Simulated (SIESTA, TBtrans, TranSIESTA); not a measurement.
# Green-function transport: Sn chain with one Pt atom in line (relaxed at zero bias, lead layers held), part 6 of 6

How does Sn chain with one Pt atom in line (relaxed at zero bias, lead layers held) carry current as the voltage rises? The current runs along the third cell vector; the first and last atoms are layers of the leads.

SIESTA 5.4.2, TranSIESTA 5.4.2 and TBtrans 5.4.2; PBE, numerical atomic orbitals (DZP), PseudoDojo norm-conserving files converted to PSML; Green functions with half-infinite leads (the session's first sound run).

So far, transmission at the Fermi level: step 5 (transmission at zero bias, case first run) 2.15; step 12 (bias 1.2 V) 1.28; step 15 (case bias reversed, bias -0.3 V) 2.15; step 16 (case bias reversed, bias -0.6 V) 2.13; step 18 (case bias reversed, bias -0.9 V) 1.64.

### Step 21. Self-consistent junction, 0 V: xc = "CA"

This step: CA, numerical atomic orbitals (DZP), PseudoDojo norm-conserving files converted to PSML; open system by non-equilibrium Green functions (TranSIESTA 5.4.2).

Changed here: functional CA. The functional moves the levels of the channel against the Fermi level. The pseudopotentials stay those of the first functional, a mismatch that the program tolerates. The electrode was run again at this level first.

The input, DEV.fdf:

```
SystemLabel DEV
NumberOfAtoms 11
NumberOfSpecies 2
%block ChemicalSpeciesLabel
  1 50 Sn
  2 78 Pt
%endblock ChemicalSpeciesLabel
LatticeConstant 1.0 Ang
%block LatticeVectors
  9.000000 0.000000 0.000000
  0.000000 9.000000 0.000000
  0.000000 0.000000 29.842400
%endblock LatticeVectors
AtomicCoordinatesFormat Ang
%block AtomicCoordinatesAndAtomicSpecies
  4.500000 4.500000 1.375000 1
  4.500000 4.500000 4.125000 1
  4.500000 4.500000 6.875000 1
  4.500000 4.500000 9.658885 1
  4.500000 4.500000 12.412660 1
  4.500000 4.500000 14.921199 2
  4.500000 4.500000 17.429739 1
  4.500000 4.500000 20.183516 1
  4.500000 4.500000 22.967400 1
  4.500000 4.500000 25.717400 1
  4.500000 4.500000 28.467400 1
%endblock AtomicCoordinatesAndAtomicSpecies
XC.Functional LDA
XC.Authors CA
PAO.BasisSize DZP
PAO.EnergyShift 0.01 Ry
PAO.SplitNorm 0.15
Mesh.Cutoff 300 Ry
ElectronicTemperature 300 K
Spin non-polarized
MaxSCFIterations 200
SCF.MustConverge true
SCF.DM.Tolerance 0.002
SCF.H.Tolerance 0.03 eV
TS.SCF.DM.Tolerance 0.0001
TS.SCF.H.Tolerance 2.205e-04 Ry
SCF.Mixer.Method Pulay
SCF.Mixer.Weight 0.1
SCF.Mixer.History 10
WriteMullikenPop 1
%block kgrid.MonkhorstPack
  1 0 0 0.0
  0 1 0 0.0
  0 0 6 0.0
%endblock kgrid.MonkhorstPack
%block TS.Elecs
  Left
  Right
%endblock TS.Elecs
%block TS.Elec.Left
  HS ELEC.TSHS
  DM-init bulk
  chemical-potential Left
  semi-inf-direction -A3
  electrode-position 1
  bulk true
  Eta 0.0001 eV
  Out-of-core true
  tbt.Out-of-core false
%endblock TS.Elec.Left
%block TS.Elec.Right
  HS ELEC.TSHS
  DM-init bulk
  chemical-potential Right
  semi-inf-direction +A3
  electrode-position end -1
  bulk true
  Eta 0.0001 eV
  Out-of-core true
  tbt.Out-of-core false
%endblock TS.Elec.Right
%block TS.ChemPots
  Left
  Right
%endblock TS.ChemPots
%block TS.ChemPot.Left
  mu V/2
  contour.eq
    begin
      C-Left
      T-Left
    end
%endblock TS.ChemPot.Left
%block TS.Contour.C-Left
  part circle
  from -120.0 eV + V/2 to -10 kT + V/2
  points 40
  method g-legendre
%endblock TS.Contour.C-Left
%block TS.Contour.T-Left
  part tail
  from prev to inf
  points 10
  method g-fermi
%endblock TS.Contour.T-Left
%block TS.ChemPot.Right
  mu -V/2
  contour.eq
    begin
      C-Right
      T-Right
    end
%endblock TS.ChemPot.Right
%block TS.Contour.C-Right
  part circle
  from -120.0 eV - V/2 to -10 kT - V/2
  points 40
  method g-legendre
%endblock TS.Contour.C-Right
%block TS.Contour.T-Right
  part tail
  from prev to inf
  points 10
  method g-fermi
%endblock TS.Contour.T-Right
TS.Elecs.Neglect.Principal true
TS.Contours.Eq.Pole 2.5 eV
%block TS.Contours.nEq
  neq
%endblock TS.Contours.nEq
%block TS.Contour.nEq.neq
  part line
  from -|V|/2 - 5 kT to |V|/2 + 5 kT
  delta 0.02 eV
  method mid-rule
%endblock TS.Contour.nEq.neq
SaveElectrostaticPotential true
DM.UseSaveDM true
SolutionMethod transiesta
TS.Voltage 0 eV
TS.SCF.dQ.Converge false
TS.Contours.nEq.Eta 0.005 eV
```

The run is started by

```
$ OMP_NUM_THREADS=1 mpirun -n 4 siesta DEV.fdf > main.v0.scf0.out
```

Log:

```text
[...]
initatomlists: Number of atoms, orbitals, and projectors:     11   199   212
siesta: k-grid: Number of k-points = 4
ts: Voltage                                         =    0.0000 Volts
Attempting to read DM, EDM from TSDE file... Failed...
Attempting to read DM from file... Failed...
InitMesh: MESH = 96 x 96 x 320 = 2949120
[...]
iscf     Eharris(eV)        E_KS(eV)     FreeEng(eV)     dDmax    Ef(eV) dHmax(eV)
[...]
ts-scf:   11   -28884.717941   -28884.713078   -28884.713078  0.000292 -4.335601  0.010743
[...]
ts-q:    72.944    40.965     1.041    40.965     1.041 -0.886E-02
ts-scf:   14   -28884.689598   -28884.691035   -28884.691035  0.000041 -4.335601  0.000115
[...]
SCF Convergence by DM+H criterion
max |DM_out - DM_in|         :     0.0000405577
max |H_out - H_in|      (eV) :     0.0001149165
     Q(TS) - Q(dev)          :    -0.0088614720
SCF cycle converged after 14 iterations
Total charge                  [Q]  :    157.99114
Excess charge                [dQ]  : -8.86147E-03
siesta:         Total =  -24883.854741
siesta:         Fermi =      -4.335601
dhscf: Vacuum level (max, mean) =    0.352590    0.054550 eV
Job completed
```

The job ended after 16 s (4 MPI ranks of Arm Neoverse V2, shared host; peak memory 1.2 GiB).

This step gave:

```yaml
excess_charge_of_the_open_region: -0.00886 e
```

The open region is not held to a fixed charge; it ends 0.0089 electron under neutrality, which is small.

### Step 22. T(E) at 0 V: xc = "CA"

This step: CA, numerical atomic orbitals (DZP), PseudoDojo norm-conserving files converted to PSML; open system by non-equilibrium Green functions (TBtrans 5.4.2).

The input, TBT.fdf:

```
TS.Voltage 0 eV
%block TBT.k
  1 0 0 0.0
  0 1 0 0.0
  0 0 1 0.0
%endblock TBT.k
%block TBT.Contour.line
  from -2.0125 eV to 2.0125 eV
  delta 0.025 eV
  method mid-rule
%endblock TBT.Contour.line
TBT.T.Bulk true
TBT.DOS.Gf true
TBT.T.Eig 3
TBT.Elecs.Eta 0.0001 eV
TBT.DOS.A true
TBT.Current.Orb true
%include DEV.fdf
```

The run is started by

```
$ OMP_NUM_THREADS=1 mpirun -n 4 tbtrans TBT.fdf > main.v0.tbt0.out
```

Log:

```text
[set-up: chosen lines alone; mixer, timer, moment and ruler lines and repeats of a warning are left out throughout]
                           *  WELCOME TO TBtrans  *
reinit: Reading from file TBT.fdf
reinit: System Label: DEV
tbt: Number of transport k-points = 1
tbt: Electronic temperature (reference)             =  300.0000 K
tbt: No applied bias
tbt:           >> Electrodes <<
tbt: >> Left
tbt:   Chemical shift                               =    0.000000 eV
tbt:   Electronic temperature                       =  300.000000 K
[...]
tbt:   Chemical shift                               =    0.000000 eV
tbt:   Electronic temperature                       =  300.000000 K
tbt:   Electrode self-energy imaginary Eta          =  0.1000E-03 eV
ts:              >> TBtrans contour <<
 Left principal cell is perfect!
 Right principal cell is perfect!
Region (5): [A]-device
  [ 4 -- 8 ]
  [ 1 -- 3 ]
  [ 4 -- 5 ]
  [ 9 -- 11 ]
  [ 7 -- 8 ]
Region (3): [TRI] device region
tbt: [memory] sum of electrode and sparse: 859.832 kB
tbt: Estimated file size of DEV.TBT.nc: 4.458 MB
[...]
Currents (ensure entire Fermi function window):
Left -> Right, V [V] / I [A]:  0.00000     V /  0.00000     A
Left -> Right, V [V] / P [W]:  0.00000     V /  0.00000     W
```

The job ended after 1.4 s (4 MPI ranks; peak memory 0.22 GiB).

Numbers from this step:

- transmission at the Fermi level: 2.192
- conductance: 2.187 G₀
- thermopower: -1.647 μV/K

One spin. The transmission by energy, zero at the Fermi level:

energy (eV), transmission and a bar:
```
   -2.000       0.99 ############
   -1.900       0.99 ############
   -1.800       0.99 ############
   -1.700       0.99 ############
   -1.600       0.99 ############
   -1.500       1.00 ############
   -1.400       1.00 ############
   -1.300       1.00 ############
   -1.200       1.00 ############
   -1.100       0.99 ############
   -1.000       0.95 ###########
   -0.900       0.82 #########
   -0.800       0.45 ####
   -0.700       0.20 
   -0.600       0.57 #####
   -0.500       1.09 #############
   -0.400       1.50 ###################
   -0.300       1.80 ########################
   -0.200       2.00 ###########################
   -0.100       2.12 ############################
    0.000       2.19 #############################
    0.100       2.22 ##############################
    0.175       2.23 ##############################
    0.200       2.23 ##############################
    0.300       2.22 ##############################
    0.400       2.20 ##############################
    0.500       2.18 #############################
    0.600       2.15 #############################
    0.700       2.13 #############################
    0.800       2.11 ############################
    0.900       2.10 ############################
    1.000       2.09 ############################
    1.100       2.09 ############################
    1.200       2.09 ############################
    1.300       2.10 ############################
    1.400       2.11 ############################
    1.500       2.13 #############################
    1.600       2.15 #############################
    1.700       2.16 #############################
    1.800       2.18 #############################
    1.900       2.20 ##############################
    2.000       2.20 ##############################
```

The conductance is 2.19 G0, 1.7 % over that of the case first run. The largest eigenchannels at the Fermi level pass 0.74, 0.74 and 0.70. By hand: Mott's formula S = −(π²k²T/3e) d ln T/dE has the factor 7.33 µV/K × eV at 300 K; T(−0.05 eV) = 2.163 and T(+0.05 eV) = 2.211 give a slope of 0.217 per eV and S ≈ -1.59 µV/K, against -1.65 from the full integral.

### Step 23. Current against voltage, case functional CA

This step: CA, numerical atomic orbitals (DZP), PseudoDojo norm-conserving files converted to PSML; open system by non-equilibrium Green functions (SIESTA post-processed).

The run finished with changed settings (xc = "CA"); it serves as a test.

### Step 24. Results

```yaml
conductance_first_run: 2.15 G₀
conductance_functional_ca_no_harm_here: 2.19 G₀
largest_force_component_left_on_a_free_atom_in_the_relaxation_shown_at_its_settings: 0.0284 eV/Å
current_at_1p2_v_first_run: 111 μA
current_at_minus_0p9_v_bias_reversed: -106 μA
```

**Reading.** The junction conducts 2.15 G0 at zero bias and carries 111 μA at 1.2 V. At ±0.9 V the two polarities carry the same current, as the symmetry of the junction demands. In the case first run the junction passes 72 % of what the lead's channels allow. At 1.2 V the self-consistent current is 0.63 times what the zero-bias transmission gives. No spin polarisation was allowed, although thin structures of Pt can carry moments. The leads are evenly spaced chains of single atoms, an idealisation: real ones can dimerise or buckle, and some carry moments. Spin-orbit coupling is left out. Of the session's 31 records, 10 are not shown: repeated electrode runs and relaxations, cycles of the same form as earlier ones, some side tests of settings, or summaries that rest on unsound runs.

[Logs are printed without paths, hosts, clocks, repeated set-up lines and the standing remarks that a program may print on its own settings, such as how far it seeks lower states.]

[Hosts, paths, dates, database ids (printed as entryN), source tags and the programs' standing remarks are cut or masked in the printed files.]

[The hand estimate by Mott's formula is printed only where it lies within 25 % of the full integral.]
